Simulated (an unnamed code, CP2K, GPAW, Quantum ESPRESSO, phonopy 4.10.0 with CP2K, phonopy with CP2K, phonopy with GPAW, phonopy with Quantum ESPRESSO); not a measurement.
# BaBe (Pm-3m): zone-centre modes from displaced atoms, part 3 of 3

Aim: the zone-centre modes of BaBe (Pm-3m) from the forces on displaced atoms, in more than one program.

unnamed code; DFT PBE, scalar-relativistic, plane waves, PAW (first level; the others are named where they enter).

So far, highest optical zone-centre mode (no LO-TO term) (cm⁻¹): step 6 (linear response in the unnamed code, PBE) 248; step 8 (from forces to phonons, GPAW PBE) 250; step 11 (force constants by phonopy, Quantum ESPRESSO PBE) 248.

The structure was built from a prototype and need not be the compound's stable phase.

## Step 13: Forces on displaced atoms, CP2K GFN1-xTB

Extended tight binding keeps a minimal basis and fitted matrix elements, to save cost against DFT; its parameters were fitted to molecules.

This step: GFN1-xTB tight binding, periodic (CP2K 2026.2).

Contents of forces.py:

```python
import os
import numpy as np
from ase.io import read, write
from ase.calculators.cp2k import CP2K
from glob import glob

INP = '''&FORCE_EVAL
 &DFT
  &QS
   METHOD xTB
   EPS_DEFAULT 1E-12
   &XTB
    GFN_TYPE 1
    DO_EWALD T
    CHECK_ATOMIC_CHARGES F
   &END
  &END
  &POISSON
   &EWALD
    EWALD_TYPE SPME
    ALPHA 1.0
    GMAX 75
   &END
  &END
  &KPOINTS
   SCHEME MONKHORST-PACK 10 10 10
   GAMMA_CENTERED T
  &END
  &SCF
   EPS_SCF 1E-6
   SCF_GUESS ATOMIC
   ADDED_MOS 8
   &DIAGONALIZATION
   &END
   &MIXING
    METHOD BROYDEN_MIXING
    ALPHA 0.2
    NBUFFER 10
   &END
   &SMEAR
    METHOD FERMI_DIRAC
    ELECTRONIC_TEMPERATURE 1160
   &END
  &END
 &END
&END'''

def calculator(label):
    return CP2K(command='mpirun -n 2 cp2k.psmp -s', label=label, xc=None, basis_set=None, basis_set_file=None, potential_file=None,
                pseudo_potential=None, cutoff=None, max_scf=200, poisson_solver=None, stress_tensor=False, print_level='MEDIUM', inp=INP)

forces = []
for name in sorted(glob('POSCAR-*')):
    atoms = read(name, format='vasp')
    atoms.calc = calculator(name.replace('POSCAR', 'disp'))
    forces.append(atoms.get_forces())
    print(name, 'energy', round(atoms.get_potential_energy(), 6), 'eV  largest force', round(float(abs(forces[-1]).max()), 5), 'eV/A', flush=True)
    atoms.calc.close()
np.save('forces.npy', np.array(forces))
```

Contents of POSCAR:

```
Ba Be
 1.0000000000000000
     3.9431678573373716   -0.0000000000000000   -0.0000000000000000
    -0.0000000000000000    3.9431678573373716   -0.0000000000000000
    -0.0000000000000000   -0.0000000000000000    3.9431678573373716
 Ba  Be 
   1   1
Direct
 -0.0000000000000000  0.0000000000000000 -0.0000000000000000
  0.5000000000000000  0.5000000000000000  0.5000000000000000
```

Contents of displace.py:

```python
import phonopy
from phonopy.interface.calculator import read_crystal_structure, write_supercells_with_displacements

cell, info = read_crystal_structure('POSCAR', interface_mode='vasp')
ph = phonopy.Phonopy(cell, supercell_matrix=[1, 1, 1], primitive_matrix='P')
ph.generate_displacements(distance=0.03)
write_supercells_with_displacements('vasp', ph.supercell, ph.supercells_with_displacements)
ph.save('phonopy_disp.yaml')
print(len(ph.supercells_with_displacements), 'displaced supercells of', len(ph.supercell), 'atoms')
```

The run is started by

```bash
> python displace.py
> python forces.py
```

The program printed:

```text
POSCAR-001 energy -34.492515 eV  largest force 0.00946 eV/A
POSCAR-002 energy -34.492515 eV  largest force 0.00946 eV/A
```

The largest force component is 0.0095 eV/Å.

## Step 14: From forces to phonons, CP2K GFN1-xTB

Contents of phonons.py:

```python
import numpy as np
import phonopy

ph = phonopy.load('phonopy_disp.yaml', produce_fc=False, is_nac=False)
f = np.load('forces.npy')
ph.forces = f - f.mean(axis=1, keepdims=True)
ph.produce_force_constants()
ph.symmetrize_force_constants()
ph.run_qpoints([[0, 0, 0]])
print('THz', np.round(ph.qpoints.frequencies[0], 3))
ph.set_irreps([0, 0, 0], degeneracy_tolerance=0.05)
ph.show_irreps()
```

The run is started by

```bash
> python phonons.py
```

The program printed:

```text
THz [0.    0.    0.    3.018 3.018 3.018]

-------------------------------
  Irreducible representations
-------------------------------
q-point: [0. 0. 0.]
Point group: m-3m
Point group at q-point: m-3m

Original rotation matrices:

     1         2         3         4         5         6
 --------  --------  --------  --------  --------  --------
  1  0  0  -1  0  0   0 -1  0   0  1  0  -1  0  0   1  0  0
  0  1  0   0 -1  0   1  0  0  -1  0  0   0 -1  0   0  1  0
  0  0  1   0  0 -1   0  0  1   0  0 -1   0  0  1   0  0 -1

     7         8         9        10        11        12
 --------  --------  --------  --------  --------  --------
[...]
13        14        15        16        17        18
 --------  --------  --------  --------  --------  --------
[...]
37        38        39        40        41        42
[...]
43        44        45        46        47        48
[...]
Transformation matrix:

 1.000  0.000  0.000
 0.000  1.000  0.000
 0.000  0.000  1.000

Rotation matrices after transformation matrix:

[...]
C4        S4       C4^2       sgh       C2        sgd
[...]
C4^2       sgh       C2        sgd       C3        S6
[...]
C2        sgd       C3        S6        C4        S4
[...]
C3        S6        C2        sgd       C3        S6
[...]
C4        S4        C3        S6        C4        S4
[...]
C3        S6        C2        sgd       C3        S6
 --------  --------  --------  --------  --------  --------
[...]
C2        sgd       C3        S6        C4        S4
 --------  --------  --------  --------  --------  --------
[...]
0  0 -1   0  0  1   0  0 -1   0  0  1   0  0 -1   0  0  1
  0 -1  0   0  1  0  -1  0  0   1  0  0   0  1  0   0 -1  0

Character table:

  1 (  -0.000): T1u
    ( 3,   0.0) ( 3, 180.0) ( 1,   0.0) ( 1, 180.0) ( 1, 180.0) ( 1,   0.0)
    ( 1,   0.0) ( 1, 180.0) ( 1, 180.0) ( 1,   0.0) ( 1, 180.0) ( 1,   0.0)
    ( 1, 180.0) ( 1,   0.0) ( 1, 180.0) ( 1,   0.0) ( 0,   0.0) ( 0,   0.0)
[...]
4 (   3.018): T1u
[...]
( 0,   0.0) ( 0,   0.0) ( 1, 180.0) ( 1,   0.0) ( 0,   0.0) ( 0,   0.0)
    ( 1, 180.0) ( 1,   0.0) ( 0,   0.0) ( 0,   0.0) ( 1,   0.0) ( 1, 180.0)
```

Numbers from this step:

```
highest optical zone-centre mode (no LO-TO term) : 100.7 cm⁻¹
lowest optical zone-centre mode                  : 100.7 cm⁻¹
```

No LO-TO term; unit eigenvectors of the mass-weighted matrix. The modes at Γ (shares of kinetic energy by element, %):

```tsv
mode	frequency (cm⁻¹)	symmetry	Ba %	Be %
1	0.0	T1u	94	6
2	0.0	T1u	94	6
3	0.0	T1u	94	6
4	100.7	T1u	6	94
5	100.7	T1u	6	94
6	100.7	T1u	6	94
```

The highest optical mode goes from 248 cm⁻¹ in the first level to 101 cm⁻¹ in the same cell, which was relaxed with PBE and not with GFN1-xTB.

## Step 15: Side by side: unnamed-code PBE and CP2K GFN1-xTB

Numbers from this step:

```
root-mean-square difference : 147.1 cm⁻¹
largest difference          : 147.1 cm⁻¹
```

Optical modes, paired by symmetry label. Frequencies side by side, by row:

```tsv
q (reciprocal lattice)	mode	unnamed-code PBE (cm⁻¹)	CP2K GFN1-xTB (cm⁻¹)
0 0 0	4	247.8	100.7
0 0 0	5	247.8	100.7
0 0 0	6	247.8	100.7
```

The largest difference on the solved modes is 147.1 cm⁻¹, 59 % of the first level's highest frequency, on a mode that goes from 248 to 101 cm⁻¹.

## Step 16: The ladder

Results are set side by side.

Optical modes at the zone centre, no LO-TO term. Levels:

```tsv
level	volume (Å³/atom)	highest (cm⁻¹)	median (cm⁻¹)	lowest optical (cm⁻¹)	imaginary modes	CPU time (s)
unnamed-code PBE	30.66	247.8	247.8	247.8	0	18.2
GPAW PBE 600	30.66	249.8	249.8	249.8	0	-
Quantum ESPRESSO PBE PseudoDojo 76	30.66	247.7	247.7	247.7	0	-
CP2K GFN1-xTB	30.66	100.7	100.7	100.7	0	-
```

The highest mode spans 100.7 to 249.8 cm⁻¹ over the rows.

## Step 17: Outcome

| Item | Value |
| --- | --- |
| space group after relaxation | Pm-3m |
| volume per atom | 30.7 Å³ |
| highest and lowest optical mode, unnamed-code PBE | 248 and 248 cm⁻¹ |
| highest and lowest optical mode, GPAW PBE 600 | 250 and 250 cm⁻¹ |
| highest and lowest optical mode, Quantum ESPRESSO PBE PseudoDojo 76 | 248 and 248 cm⁻¹ |
| highest and lowest optical mode, CP2K GFN1-xTB | 101 and 101 cm⁻¹ |
| highest optical zone-centre mode (no LO-TO term) (first level) | 247.8 cm⁻¹ |

With unnamed-code PBE the optical modes of BaBe at the zone centre lie at 248 cm⁻¹, so it is stable at Γ. In the first level's cell, Quantum ESPRESSO PBE PseudoDojo 76 misses unnamed-code PBE by 0.040 %, and CP2K GFN1-xTB, the farthest of those kept, misses it by 59 % of its highest frequency (root mean square). Of the further levels GPAW PBE 600 and Quantum ESPRESSO PBE PseudoDojo 76 stand closest, 0.86 % apart by the same measure. Where modes are paired by rank, a crossing of modes can hide larger changes than these shares show. Run on this crystal but set aside and not shown: SIESTA PBE DZP (a grid too coarse for forces; it missed the first level by 13 % in the root mean square). No row of the table has an imaginary mode at the zone centre; other wavevectors were not solved. Fitted and semiempirical models are trusted only near the systems that they were fitted to. These are harmonic frequencies at zero temperature: anharmonic shifts and linewidths and thermal expansion are left out. Spin-orbit coupling is left out, which can matter for the heavy elements here. In a metal the frequencies hang on the k mesh and the smearing, most of all near Kohn anomalies. The structure is a hypothetical one, built on a prototype. The electrons are smeared by 0.0999611 and 0.1 eV in the forces, which acts like an electron temperature; in a metal or semimetal, modes can move by several per cent with it and with the k mesh.

[Host names and launcher messages were left out of these logs when they were recorded.]

[Logs are printed without paths, hosts, clocks, repeated set-up lines and the standing remarks that a program may print on its own settings, such as how far it seeks lower states.]

[Hosts, paths, dates, database ids (printed as entryN), source tags and the programs' standing remarks are cut or masked in the printed files.]

[This study's Quantum ESPRESSO runs used version 7.5.]
